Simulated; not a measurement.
# SnTe (puckered): the gap up the ladder of methods, part 2 of 2

Wanted: a ladder of band gaps for SnTe (puckered), from density functionals to G0W0.

Density functionals, hybrids and G0W0, plane waves, PAW. Known limits of the many-body steps: finite bands, screening cutoff and k mesh; no spin-orbit coupling in G0W0; screening cutoff under 40 eV in some runs.

So far. Step 3 (PBE+SOC on the 4×4×1 mesh): Over mesh and listed points the gap is 0.741 eV, from k = (0.400, 0.000, 0.000) to k = (0.000, 0.400, 0.000). The least direct gap found is 0.764 eV, at k = (0.400, 0.000, 0.000). On the 4×4×1 mesh alone the same run gives 1.348 eV, so that mesh misses an edge of PBE+SOC: 1.348 − 0.741 = +0.607 eV.

## 5. G0W0@PBE, 4×4×1 mesh, 830 empty bands, screening to 70 eV, PAW set soft_1 files

G0W0 replaces the xc potential by a self-energy built once from the orbitals of the start. Levels are corrected in the window of bands that the input names, at points of the mesh.

This step: G0W0 on PBE, plane waves, PAW; PAW set soft_1.

Input file input.yaml:

```yaml
crystal:
  lattice:
    - [4.6712448438, 0.0, 0.0]
    - [0.0, 4.5447962522, 0.0]
    - [0.0, 0.0, 29.4]
  atoms:
    - { symbol: Sn, position: [0.0811303308, 0.25, 0.4534961932] }
    - { symbol: Sn, position: [0.5811303308, 0.75, 0.5465038068] }
    - { symbol: Te, position: [0.5288696692, 0.75, 0.447203926] }
    - { symbol: Te, position: [0.0288696692, 0.25, 0.552796074] }
  periodic: [true, true, false]
kpoints:
  mp_grid: { grid: [4, 4, 1] }
hamiltonian:
  xc: pbe
  pseudopotentials: { kind: paw, paw: { folder: soft_1 } }
scf:
  occupations: { method: fixed }
  convergence: { dr2_threshold: 1.0e-10 }
gw:
  n_empty_bands: 830
  ecut_chi: 70.0
  qp_bands: [v2, c2]
  qp_kpoints: band_edges
  screening: { model: contour_deformation }
```

Launch:

```console
$ dft run input.yaml --threads 3 --pin off --max-ram 92160MiB --backend cuda --events-out ev --progress --plain --runs-dir out --devices 1 --max-vram 13GiB
```

Numbers of over 12 decimals in the logs are rounded to 6 here.

What it wrote:

```text
GPUs: using 1 of 1 available (devices: 1).
[...]
GPU FFT provider: cuFFT
GPU libraries: cuBLAS 13.8.2, cuFFT 12.4.0, cuSOLVER 12.3.4
Crystal: 4 atoms, lattice volume = 624.158 Å³
Basis set: ecut = 420 eV, 12183 PW (Γ)
Bands: 36, of which v1, the nominal top of the filled ones, is band 30 counted from 1 (29 counted from 0)
Symmetry: 4 space group operations
[...]
k-points: 9 of 16 (time reversal used)
[...]
1    32     -2.4214    -8.3239    -3.3711   -11.9021  0.7032    -2.2123    -2.2143  root
[...]
6    29     -4.5922   -13.3606     0.1553   -12.9374  0.7047    -4.8631    -4.8601  root
     6    30     -4.5922   -13.3606     0.1553   -12.9374  0.7047    -4.8631    -4.8601  root
     6    31     -3.0143    -9.4383    -2.8346   -12.4414  0.7079    -2.8446    -2.8458  root
     6    32     -3.0143    -9.4383    -2.8346   -12.4414  0.7079    -2.8446    -2.8458  root
[key lines of the parts left out:]
SCF converged after 11 iterations
Free energy (F): -26009.612467 eV
Fermi energy:    -4.592206 eV
```

Run time: 39 s. Hardware: 1 × NVIDIA H100 80GB HBM3 (shared by 6 runs) with 3 threads of AMD EPYC 7R13 (Zen 3), shared host; peak memory 3.6 GiB; 44 s of CPU time.

This step gave:

| Quantity | Value |
| --- | --- |
| bands summed | 860 |
| plane waves in the screening matrix | 809 |
| G0W0 gap over the corrected points | 1.942 eV |
| k of the valence top | -0.5, 0, 0 |
| k of the conduction bottom | 0, -0.5, 0 |
| starting gap on the mesh | 1.507 eV |
| Z at the valence top | 0.7047 |
| Z at the conduction bottom | 0.7093 |
| least direct G0W0 gap over the corrected points | 2.014 eV |

Over 6 of 9 irreducible mesh points the G0W0 gap is 1.942 eV, from k = (-0.500, 0.000, 0.000) to k = (0.000, -0.500, 0.000). The PBE gap of this run on the mesh is 1.507 eV. The two states that bound the G0W0 gap lie that far apart at the start, so the correction of the gap is 1.942 − 1.507 = +0.435 eV.

## 6. The ladder

Each gap is the least one over the points named; times are wall times on shared hosts, not benchmarks. A G0W0 time includes the run's own self-consistent start. Runs with listed points see these and the mesh alone, so an edge that moves elsewhere is missed. Rows marked * are further runs, not shown as steps, whose inputs differ from the G0W0 step on the same start in the columns given; solver thresholds can differ too.

| level | mesh | files, cutoff | bands summed, screening | points | gap (eV) | valence top | conduction bottom | least direct gap (eV) | time |
| --- | --- | --- | --- | --- | --- | --- | --- | --- | --- |
| PBE | 4×4×1 | soft_1 PAW, 420 eV | - | mesh and path | 0.848 | (0.400, 0.000, 0.000) | (0.000, 0.400, 0.000) | 0.854 | 13 s |
| PBE+SOC | 4×4×1 | soft_1 PAW, 420 eV | - | mesh and listed points | 0.741 | (0.400, 0.000, 0.000) | (0.000, 0.400, 0.000) | 0.764 | 19 s |
| HSE06 | 4×4×1 | soft_1 PAW, 420 eV | - | mesh and listed points | 1.160 | (0.400, 0.000, 0.000) | (0.400, 0.000, 0.000) | 1.160 | 63 s |
| G0W0@PBE* | 4×4×1 | soft_1 PAW, 420 eV | 361, 38 eV | 6 of 9 irreducible mesh points | 1.889 | (-0.500, 0.000, 0.000) | (0.000, -0.500, 0.000) | 1.986 | 39 s |
| G0W0@PBE | 4×4×1 | soft_1 PAW, 420 eV | 860, 70 eV | 6 of 9 irreducible mesh points | 1.942 | (-0.500, 0.000, 0.000) | (0.000, -0.500, 0.000) | 2.014 | 39 s |

## 7. Outcome

```json
{
 "PBE, over mesh and path": "0.848 eV",
 "PBE+SOC, over mesh and listed points": "0.741 eV",
 "HSE06, over mesh and listed points": "1.160 eV",
 "G0W0@PBE (860 bands, 4×4×1), over 6 of 9 irreducible mesh points": "1.942 eV",
 "known limits": "finite bands, screening cutoff and k mesh; no spin-orbit coupling in G0W0; screening cutoff under 40 eV in some runs"
}
```

**Reading.** The rows run from 0.741 eV (PBE+SOC) to 1.942 eV (G0W0@PBE (860 bands, 4×4×1)). They differ in bands and screening cutoff of G0W0 and the points over which the gap was sought as well as in level, so only pairs that share these are like for like. PBE+SOC against PBE: 0.741 − 0.848 = −0.107 eV, with the same mesh, set of files (read in its fully relativistic form for the spin-orbit run) and cutoff, and both edges at the same k points. The spin-orbit run sees mesh and listed points alone, so its gap is an upper bound: the coupling can move an edge off these points, the more so as this crystal has no centre of inversion, and the change over the zone, its sign included where it is small, is not known. G0W0@PBE (860 bands, 4×4×1) moves the gap of its own start on the mesh by 1.942 − 1.507 = +0.435 eV, between the same two levels. Over mesh and path, PBE puts the valence top at k = (0.400, 0.000, 0.000) and conduction bottom at k = (0.000, 0.400, 0.000), where no G0W0 correction was computed. The G0W0 gap over the whole zone is therefore not known from this run; at its settings it can only be equal to or under the 1.942 eV found, and no correction is carried over from another point. For the start itself the gap is 0.848 eV over mesh and path and 1.507 eV on the mesh of the G0W0 run. What spin-orbit coupling does to the G0W0 levels was not computed, so no sum with the G0W0 gap is formed. For G0W0@PBE: from 361 bands and 38 eV to 860 bands and 70 eV the gap moves by 1.942 − 1.889 = +0.053 eV; bands and screening cutoff rise together, so their parts are not told apart. Two runs can't test a law of convergence, so the limit is not known. The G0W0 runs are scalar-relativistic. No pair of G0W0 runs that differ in the mesh alone is shown (4×4×1 is a supercell whose nearest images lie 18 Å apart), so the error from the mesh is not known here. G0W0 is shown with one set of atomic data (soft_1 PAW), so the error from the files is not known here. A screening cutoff under 40 eV is crude: G0W0@PBE with 361 bands at 38 eV.

[Paths, hosts, dates, memory and timing lines, banners, echoed tables and standing remarks are left out of the program output.]

[Logs are printed without paths, hosts, clocks, repeated set-up lines and the standing remarks that a program may print on its own settings, such as how far it seeks lower states.]

[Runs of the session that timed out or met a known fault of the program may be left out.]

[Cells called generated may have been cut or substituted from an entry of the Crystallography Open Database or the Materials Project.]

[Hosts, paths, dates, database ids (printed as entryN), source tags and the programs' standing remarks are cut or masked in the printed files.]
